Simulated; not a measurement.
## TiSi2N4 monolayer in a perpendicular field

Aim: how the TiSi2N4 monolayer screens a field along its normal, and what the field does to its bands. A positive field points along +c.

Calculated with an electronic-structure code; plane-wave DFT, PBE-D3(BJ), built-in PAW.

Report form: the programs' logs are mostly left out.

### 1. Set-up

The cell holds 7 atoms: 4 N, 2 Si and 1 Ti. Its edges and angles: a = 2.920 Å, b = 2.920 Å, c = 25.043 Å, α = 90.0°, β = 90.0°, γ = 120.0°. Vacuum lies along c.

Coordinates:

```xyz
7
Lattice="2.9200 0.0000 0.0000 -1.4600 2.5288 0.0000 0.0000 0.0000 25.0425" Properties=species:S:1:pos:R:3
N     0.0000    0.0000    9.0000
Si    0.0000    1.6859    9.4694
N     0.0000    1.6859   11.2194
Ti    0.0000    0.0000   12.5213
N     0.0000    1.6859   13.8231
Si    0.0000    1.6859   15.5731
N     0.0000    0.0000   16.0425
```

### 2. Relaxing the slab

The starting cell is a guess, so the in-plane lattice and the atoms are relaxed first, with the slab cut off from its images along the normal. The program lengthens the vector along the normal by itself, so c and the volume that it reports differ from the typed ones.

input.yaml reads:

```yaml
crystal:
  lattice:
    - [2.92, 0.0, 0.0]
    - [-1.46, 2.5287941791, 0.0]
    - [0.0, 0.0, 25.0425286473]
  atoms:
    - { symbol: "N", position: [0.0, 0.0, 0.3593886275] }
    - { symbol: Si, position: [0.3333333333, 0.6666666667, 0.3781340301] }
    - { symbol: "N", position: [0.3333333333, 0.6666666667, 0.4480151521] }
    - { symbol: Ti, position: [0.0, 0.0, 0.5] }
    - { symbol: "N", position: [0.3333333333, 0.6666666667, 0.5519848479] }
    - { symbol: Si, position: [0.3333333333, 0.6666666667, 0.6218659699] }
    - { symbol: "N", position: [0.0, 0.0, 0.6406113725] }
  periodic: [true, true, false]
kpoints:
  mp_grid: { grid: [12, 12, 1] }
hamiltonian:
  xc: pbe
  dispersion: d3bj
scf:
  occupations: { method: fermi_dirac, width: 0.05 }
  convergence: { dr2_threshold: 1.0e-09 }
relax:
  f_tol: 0.004
  max_steps: 90
  cell: {}
output:
  write_potential: true
  write_density: true
  volumetric_format: npy
```

Started as:

```bash
$ dft run input.yaml --threads 2 --pin off --max-ram 3072MiB --backend cpu --events-out ev --progress --plain --runs-dir out
```

It took 37 s on 2 threads of Intel Xeon 6975P-C (Granite Rapids), shared host; peak memory 0.58 GiB.

Relaxation path:

```csv
step,energy less that of the first step (eV),largest force component (eV/Å),volume (Å³)
1,0.0000,2.5658,279.75
2,-0.3511,0.9407,282.90
3,-0.4110,0.1622,279.98
4,-0.4133,0.0652,279.74
5,-0.4132,0.0479,280.05
6,-0.4133,0.0001,279.96
7*,-0.4136,0.0001,279.96
```

Relaxation steps marked * repeat the geometry before them on a plane-wave basis chosen anew for their cell, so energy and pressure can jump there.

The run keeps the 12 symmetry operations that it works with, so distortions that break them were not tested.

| cell as run | before | after | change |
| --- | --- | --- | --- |
| a (Å) | 2.920 | 2.921 | +0.0 % |
| b (Å) | 2.920 | 2.921 | +0.0 % |

The atoms that moved most (Å, along periodic axes as changes of fractional coordinates times the final cell, across vacuum about the mean position):

| atom | dx | dy | dz | length |
| --- | --- | --- | --- | --- |
| Si6 | 0.000 | 0.000 | -0.131 | 0.131 |
| Si2 | 0.000 | 0.000 | 0.131 | 0.131 |
| N5 | 0.000 | 0.000 | -0.127 | 0.127 |
| N3 | 0.000 | 0.000 | 0.127 | 0.127 |
| N1 | 0.000 | 0.000 | 0.085 | 0.085 |
| N7 | 0.000 | 0.000 | -0.085 | 0.085 |

Final coordinates:

```xyz
7
Lattice="2.9211 0.0000 0.0000 -1.4606 2.5297 0.0000 0.0000 0.0000 37.8851" Properties=species:S:1:pos:R:3
N     0.0000    0.0000    9.0849
Si    0.0000    1.6865    9.6001
N     0.0000    1.6865   11.3464
Ti    0.0000    0.0000   12.5213
N     0.0000    1.6865   13.6962
Si    0.0000    1.6865   15.4425
N     0.0000    0.0000   15.9577
```

The lattice constant a goes from 2.920 to 2.921 Å.

### 3. Atoms held, field 0

A sawtooth potential applies the field, turning back in the middle of the vacuum. With the dipole correction the typed value is the field outside the slab. The induced dipole is small, so the SCF threshold is tight.

The cell differs from the one that the last finished run ended in (c 37.885 → 24.873 Å).

input.yaml reads:

```yaml
crystal:
  lattice:
    - [2.9211030619, 0.0, 0.0]
    - [-1.460551531, 2.5297494587, 0.0]
    - [0.0, 0.0, 24.872785848]
  atoms:
    - { symbol: "N", position: [0.0, 0.0, 0.3618412531] }
    - { symbol: Si, position: [0.3333333333, 0.6666666667, 0.3825547936] }
    - { symbol: "N", position: [0.3333333333, 0.6666666667, 0.452763396] }
    - { symbol: Ti, position: [0.0, 0.0, 0.5] }
    - { symbol: "N", position: [0.3333333333, 0.6666666667, 0.547236604] }
    - { symbol: Si, position: [0.3333333333, 0.6666666667, 0.6174452064] }
    - { symbol: "N", position: [0.0, 0.0, 0.6381587469] }
kpoints:
  mp_grid: { grid: [18, 18, 1] }
  band_path:
    path: [[0, 0, 0], [0.5, 0, 0], [0.33333333, 0.33333333, 0], [0, 0, 0]]
    npoints: 16
hamiltonian:
  xc: pbe
  dispersion: d3bj
scf:
  occupations: { method: fermi_dirac, width: 0.05 }
  convergence: { dr2_threshold: 1.0e-10 }
efield:
  axis: 3
  dipole_correction: true
  ramp_position: 0.97
  ramp_width: 0.06
  amplitude: 0
output:
  dos: { projected: true, e_range: [-6, 5] }
  bader: true
  write_potential: true
  write_density: true
  volumetric_format: npy
  elf: true
```

It took 40 s on 2 threads; peak memory 0.55 GiB.

This step gave:

* dipole along the normal: 5.91e-7 e·Å
* gap along the path: 1.367 eV
* smallest direct gap along the path: 1.822 eV
* ionisation energy, upper face: 6.648 eV
* electron affinity, upper face: 5.282 eV
* gap, the smaller of path and mesh: 1.365 eV

Running mean over a fixed 2.6 Å (it still follows the layers) of the planar mean; the ramp of the sawtooth is left out. The electron's electrostatic potential energy less the Fermi level by z:

| z (Å) | electron's electrostatic potential energy less the Fermi level (eV) |
| --- | --- |
| 3.5 | 6.02 |
| 4.0 | 6.02 |
| 4.5 | 6.02 |
| 5.0 | 6.02 |
| 5.5 | 6.02 |
| 6.0 | 6.01 |
| 6.5 | 5.94 |
| 7.0 | 5.56 |
| 7.5 | 3.61 |
| 8.0 | -0.864 |
| 8.5 | -5.23 |
| 9.0 | -7.68 |
| 9.5 | -8.62 |
| 10.0 | -9.40 |
| 10.5 | -8.09 |
| 11.0 | -6.62 |
| 11.5 | -7.16 |
| 12.0 | -8.69 |
| 12.5 | -9.41 |
| 13.0 | -8.29 |
| 13.5 | -6.87 |
| 14.0 | -6.80 |
| 14.5 | -8.63 |
| 15.0 | -9.32 |
| 15.5 | -8.39 |
| 16.0 | -7.27 |
| 16.5 | -4.27 |
| 17.0 | 0.404 |
| 17.5 | 4.37 |
| 18.0 | 5.72 |
| 18.5 | 5.97 |
| 19.0 | 6.01 |
| 19.5 | 6.02 |
| 20.0 | 6.02 |
| 20.5 | 6.02 |
| 21.0 | 6.02 |
| 21.5 | 6.02 |

The density of states has structure finer than the step of the table below, so its rows give means over 0.25 eV, whole bins alone (the curve runs from -6 to 2.74 eV). Peaks (eV: height): -4.900: 8.94, -4.730: 12.1, -4.480: 13.5, -2.330: 8.05, -1.450: 7.06, -1.340: 11.5, 0.780: 10.0.

Table of density of states by energy, zero at the Fermi level of the run, which the smearing sets inside the gap; means over each step:

energy (eV), density of states (states/eV a cell) and a bar:
```
    -5.75        2.9 ############
    -5.50        2.3 #########
    -5.25        3.3 #############
    -5.00        3.7 ###############
    -4.75        4.5 ##################
    -4.50        7.4 ##############################
    -4.25        4.3 ##################
    -4.00        2.4 ##########
    -3.75        2.3 #########
    -3.50        3.1 ############
    -3.25        2.3 #########
    -3.00        1.8 ########
    -2.75        2.7 ###########
    -2.50        4.5 ##################
    -2.25        5.4 ######################
    -2.00        3.7 ###############
    -1.75        3.5 ##############
    -1.50        6.2 #########################
    -1.25        6.4 ##########################
    -1.00        2.1 #########
    -0.75        0.8 ###
    -0.50        0.0 
    -0.25        0.0 
     0.00        0.0 
     0.25        0.0 
     0.50        0.0 
     0.75        3.9 ################
     1.00        2.4 ##########
     1.25        0.8 ###
     1.50        0.5 ##
     1.75        0.3 #
     2.00        0.0
```

Projected DOS per atom over height of the atomic layer and energy from the Fermi level. Layers: N Si N Ti N Si N from below.

Ten even steps from '_' (0.00 states/eV) to '@' (3.45 states/eV), each cell a mean:
```
______________
______________
______________
______..______
______@@______
______________
______________
______________
______________
..__::__::__..
--__==::==__--
..__::..::__..
::__--::--__::
..__::..::__..
____......____
..__......__..
..__________..
::__::..::__::
--..::..::..--
..__..__..__..
..__..__..__..
......__......
```
Columns: height of the atomic layer (Å) from 9 to 15.9 (not evenly spaced); rows upwards: energy from the Fermi level (eV) from -5.96 to 2.68.

The electronic bands at the labelled points (eV, zero at the Fermi level of the run, which the smearing sets inside the gap):

| point | band 17 | band 18 | band 19 | band 20 | band 21 | band 22 | band 23 | band 24 |
| --- | --- | --- | --- | --- | --- | --- | --- | --- |
| Γ | -2.36 | -1.22 | -1.09 | -1.09 | 1.75 | 3.81 | 3.81 | 3.91 |
| halfway | -2.15 | -1.88 | -1.72 | -1.26 | 0.98 | 3.55 | 3.64 | 3.86 |
| M | -2.49 | -1.76 | -1.62 | -1.10 | 0.76 | 3.13 | 3.46 | 3.55 |
| halfway | -2.56 | -2.28 | -1.35 | -0.99 | 0.94 | 3.14 | 3.93 | 4.14 |
| K | -3.35 | -2.98 | -1.28 | -0.62 | 1.21 | 2.71 | 4.04 | 4.45 |
| halfway | -2.34 | -1.71 | -1.45 | -1.40 | 0.86 | 3.52 | 3.75 | 3.93 |
| Γ | -2.36 | -1.22 | -1.09 | -1.09 | 1.75 | 3.81 | 3.81 | 3.91 |

ELF in the ca plane at fractional y = 0.667, with atoms of Si and N within 0.2 Å of it. It is the smooth field of the valence electrons, not physical close to the nuclei.

Values, 5 rows by 16 columns, each cell a mean:
```
0.00 0.00 0.00 0.00 0.00 0.01 0.22 0.64 0.57 0.11 0.14 0.20 0.15 0.14 0.65 0.58
0.00 0.00 0.00 0.00 0.00 0.01 0.14 0.58 0.57 0.34 0.46 0.15 0.52 0.30 0.66 0.50
0.00 0.00 0.00 0.00 0.00 0.00 0.04 0.29 0.25 0.74 0.67 0.38 0.66 0.65 0.26 0.23
0.00 0.00 0.00 0.00 0.00 0.00 0.03 0.19 0.22 0.77 0.53 0.41 0.50 0.71 0.20 0.17
0.00 0.00 0.00 0.00 0.00 0.00 0.10 0.51 0.50 0.51 0.65 0.20 0.71 0.43 0.58 0.42
```
Columns run along c (16.0 Å, from fractional 0.05 to 0.69 of the cell), rows up along a (2.9 Å). Atoms in or near the plane, at fractional coordinates: Si at (0.38, 0.33), N at (0.45, 0.33), N at (0.55, 0.33), Si at (0.62, 0.33).

Valence density in the ca plane at fractional y = 0.667, with atoms of Si and N within 0.2 Å of it. It is the smooth field of the valence electrons, not physical close to the nuclei.

Ten steps, logarithmic in the rise over the least value, from '0' (0.0 e/Å³) to '9' (3.5 e/Å³), each cell a mean:
```
00000000000235665433344565443334565421000000
00000000000235665433344565433334565421000000
00000000000134565444565555555445565421000000
00000000000124554567887556887654554320000000
00000000000123433578998657999764344310000000
00000000000123433578998657999764244310000000
00000000000124554567887556888654554310000000
00000000000134565445665555665445565321000000
```
Columns run along c (16.0 Å, from fractional 0.15 to 0.80 of the cell), rows up along a (2.9 Å). Atoms in or near the plane, at fractional coordinates: Si at (0.38, 0.33), N at (0.45, 0.33), N at (0.55, 0.33), Si at (0.62, 0.33).

Electrostatic potential energy in the ca plane at fractional y = 0.667, with atoms of Si and N within 0.2 Å of it. With pseudopotentials it is smooth inside the atoms' cores, unlike the true potential.

Values in eV, 5 rows by 16 columns, each cell a mean:
```
  6   6   6   6   4  -2   1   2 -13  -6   3  -1   0   6   6   6
  6   6   6   6   4  -7  -3   1  -8  -3   1  -8  -2   5   6   6
  6   6   6   6   1 -39 -26 -35  -6 -21 -22 -43 -19   4   6   6
  6   6   6   6   0 -46 -32 -47  -8 -29 -31 -50 -25   4   6   6
  6   6   6   6   3 -16  -9  -5  -5  -5  -3 -18  -6   5   6   6
```
Columns run along c (16.0 Å, from fractional 0.15 to 0.80 of the cell; values clipped at the 3rd and 97th percentile), rows up along a (2.9 Å). Atoms in or near the plane, at fractional coordinates: Si at (0.38, 0.33), N at (0.45, 0.33), N at (0.55, 0.33), Si at (0.62, 0.33).

The gap is 1.37 eV, with the valence edge 6.65 eV and the conduction edge 5.28 eV under the upper vacuum level.

### 4. Single point, field 0.1 V/Å

input.yaml, as its differences from that of step 3:

```diff
@@ -29,6 +29,4 @@
   ramp_width: 0.06
-  amplitude: 0
+  amplitude: 0.1
 output:
-  dos: { projected: true, e_range: [-6, 5] }
-  bader: true
   write_potential: true
@@ -36,2 +34 @@
   volumetric_format: npy
-  elf: true
```

It took 16 s on 2 threads; peak memory 0.53 GiB; 31 s of CPU time.

The dipole is 0.0322 e·Å, and the gap 1.364 eV.

### 5. Single point, field -0.1 V/Å

input.yaml, as its differences from that of step 4:

```diff
@@ -29,3 +29,3 @@
   ramp_width: 0.06
-  amplitude: 0.1
+  amplitude: -0.1
 output:
```

It took 18 s on 2 threads; peak memory 0.54 GiB; 35 s of CPU time.

The dipole is -0.0322 e·Å, and the gap 1.364 eV.

### 6. Single point, field 0.5 V/Å

input.yaml, as its differences from that of step 5:

```diff
@@ -29,3 +29,3 @@
   ramp_width: 0.06
-  amplitude: -0.1
+  amplitude: 0.5
 output:
```

Run time: 18 s. Hardware: 2 threads; peak memory 0.53 GiB.

The dipole is 0.161 e·Å, and the gap 1.335 eV.

### 7. Single point, field -0.3 V/Å

input.yaml, as its differences from that of step 6:

```diff
@@ -29,4 +29,6 @@
   ramp_width: 0.06
-  amplitude: 0.5
+  amplitude: -0.3
 output:
+  dos: { projected: true, e_range: [-6, 5] }
+  bader: true
   write_potential: true
@@ -34 +36,2 @@
   volumetric_format: npy
+  elf: true
```

Elapsed: 49 s, on 2 threads; peak memory 0.54 GiB.

The dipole is -0.0967 e·Å, and the gap 1.354 eV.

### 8. Response, atoms held

This step: plane-wave DFT, PBE-D3(BJ), built-in PAW; response to a field along the normal, atoms held.

The dipoles give the slope, and the difference of two potentials shows where the field is screened.

This step gave:

```yaml
equivalent_conductor_thickness_p_eps_0ae: 7.888 Å
distance_between_the_outer_atoms: 6.873 Å
```

The dipole of the cell by applied field:

```
applied field (V/Å)  dipole of the cell (e·Å)
             -0.300                   -0.0967
             -0.100                   -0.0322
              0.000                    5.9e-7
              0.100                    0.0322
              0.500                     0.161
```

Local field over the applied field, running mean. From the potentials at -0.1 and 0.1 V/Å; running mean over 2.5 Å. Table of local field over applied field by z:

z (Å), local field over applied field and a bar:
```
        5      0.998 ##############################
        6      0.982 #############################
        7      0.864 ##########################
        8      0.555 ################
        9      0.271 #######
       10      0.156 ###
       11      0.115 ##
       12      0.059 
       13      0.066 
       14      0.119 ##
       15      0.163 ###
       16      0.298 ########
       17      0.598 #################
       18      0.892 ###########################
       19      0.987 ##############################
       20      0.999 ##############################
```

The induced electron density oscillates, so the rows of the table below give means over windows of 0.5 Å about each position, cut where the curve ends. Its maxima inside the range that stand out by 2 % of the span (Å: e/Å³ per V/Å): 8.15: 0.00388, 9.12: 0.00111, 10.50: 0.00129, 11.33: 0.00152, 12.85: 0.00123, 13.96: -4.7e-4, 15.20: 0.00176, 16.03: -4.0e-4. Its minima: 8.84: 4.0e-4, 9.67: -0.00176, 10.92: 4.7e-4, 12.02: -0.00123, 13.54: -0.00152, 14.37: -0.00129, 15.75: -0.00111, 16.72: -0.00388.

Electrons, planar mean, per unit field. The induced electron density by z; means over each step:

| z (Å) | induced electron density (e/Å³ per V/Å) |
| --- | --- |
| 4.5 | 1.8e-6 |
| 5.0 | 6.5e-6 |
| 5.5 | 2.4e-5 |
| 6.0 | 8.0e-5 |
| 6.5 | 2.5e-4 |
| 7.0 | 7.4e-4 |
| 7.5 | 0.00186 |
| 8.0 | 0.00346 |
| 8.5 | 0.00262 |
| 9.0 | 7.8e-4 |
| 9.5 | -7.1e-4 |
| 10.0 | -6.4e-4 |
| 10.5 | 0.00108 |
| 11.0 | 7.7e-4 |
| 11.5 | 6.9e-4 |
| 12.0 | -9.8e-4 |
| 12.5 | 2.0e-4 |
| 13.0 | 8.4e-4 |
| 13.5 | -0.00102 |
| 14.0 | -7.6e-4 |
| 14.5 | -9.1e-4 |
| 15.0 | 0.00114 |
| 15.5 | 3.5e-5 |
| 16.0 | -8.8e-4 |
| 16.5 | -0.00323 |
| 17.0 | -0.00311 |
| 17.5 | -0.00150 |
| 18.0 | -5.7e-4 |
| 18.5 | -1.9e-4 |
| 19.0 | -5.9e-5 |
| 19.5 | -1.7e-5 |
| 20.0 | -4.7e-6 |
| 20.5 | -1.3e-6 |

The smaller of the gaps on the path and on the k-mesh, counted as 0 under 0.03 eV. Table of gap by applied field:

| applied field (V/Å) | gap (eV) |
| --- | --- |
| -0.300 | 1.35 |
| -0.100 | 1.36 |
| 0.000 | 1.37 |
| 0.100 | 1.36 |
| 0.500 | 1.33 |

By hand: between -0.1 and 0.1 V/Å the dipole changes by 0.06443 e·Å, a slope of 0.3221 e·Å²/V. A perfect conductor of thickness t has p = ε₀AEt, so t = 180.95 × 0.3221 / 7.390 = 7.89 Å (e/ε₀ = 180.95 V·Å, A in Å²).

The induced dipole is that of a conductor 7.89 Å thick.

### 9. Field on, atoms free, field 0.1 V/Å

This step: plane-wave DFT, PBE-D3(BJ), built-in PAW.

Now the atoms may follow the field. A weak field makes forces of meV/Å to tens of meV/Å, so the force tolerance is set well below the usual one.

input.yaml, as its differences from that of step 7:

```diff
@@ -14,6 +14,3 @@
 kpoints:
-  mp_grid: { grid: [18, 18, 1] }
-  band_path:
-    path: [[0, 0, 0], [0.5, 0, 0], [0.33333333, 0.33333333, 0], [0, 0, 0]]
-    npoints: 16
+  mp_grid: { grid: [12, 12, 1] }
 hamiltonian:
@@ -29,6 +26,7 @@
   ramp_width: 0.06
-  amplitude: -0.3
+  amplitude: 0.1
+relax:
+  f_tol: 0.001
+  max_steps: 60
 output:
-  dos: { projected: true, e_range: [-6, 5] }
-  bader: true
   write_potential: true
@@ -36,2 +34 @@
   volumetric_format: npy
-  elf: true
```

Run time: 19 s. Hardware: 2 threads; peak memory 0.47 GiB.

Hardly anything moved in the relaxation; the energy changed by under 0.2 meV an atom.

This step gave:

```yaml
dipole_along_the_normal: 0.03498 e·Å
```

The relaxation took 5 steps and lowered the energy by 1.4e-4 eV; the largest force on the free atoms ends at 1.5e-5 eV/Å.

The dipole is 0.0350 e·Å, and the gap on the mesh 1.369 eV.

### 10. Relaxing in the field, field -0.1 V/Å

The opposite sign, again from the field-free geometry; the difference of the two cancels what relaxes without a field.

input.yaml, as its differences from that of step 9:

```diff
@@ -26,3 +26,3 @@
   ramp_width: 0.06
-  amplitude: 0.1
+  amplitude: -0.1
 relax:
```

The job ended after 17 s (2 threads; peak memory 0.47 GiB; 31 s of CPU time).

Hardly anything moved in the relaxation; the energy changed by under 0.2 meV an atom.

This step gave:

```
dipole along the normal : -0.03498 e·Å
```

The relaxation took 5 steps and lowered the energy by 1.4e-4 eV; the largest force on the free atoms ends at 1.5e-5 eV/Å.

The dipole is -0.0350 e·Å, and the gap on the mesh 1.369 eV.

(Part 1 of 2 ends here.)

[Logs are printed without paths, hosts, clocks, repeated set-up lines and the standing remarks that a program may print on its own settings, such as how far it seeks lower states.]

[Hosts, paths, dates, database ids (printed as entryN), source tags and the programs' standing remarks are cut or masked in the printed files.]

[Maps of the electrostatic potential energy from the program leave out the sawtooth potential of an applied field or a dipole correction, so their vacuum need not be flat; planar profiles and work functions include it.]

[The density of states shown here was stored with 400 of the rows of the run's finer table, so its peaks can read low, often by over a quarter, or be missed, and its means over a window can be off by a tenth or more.]
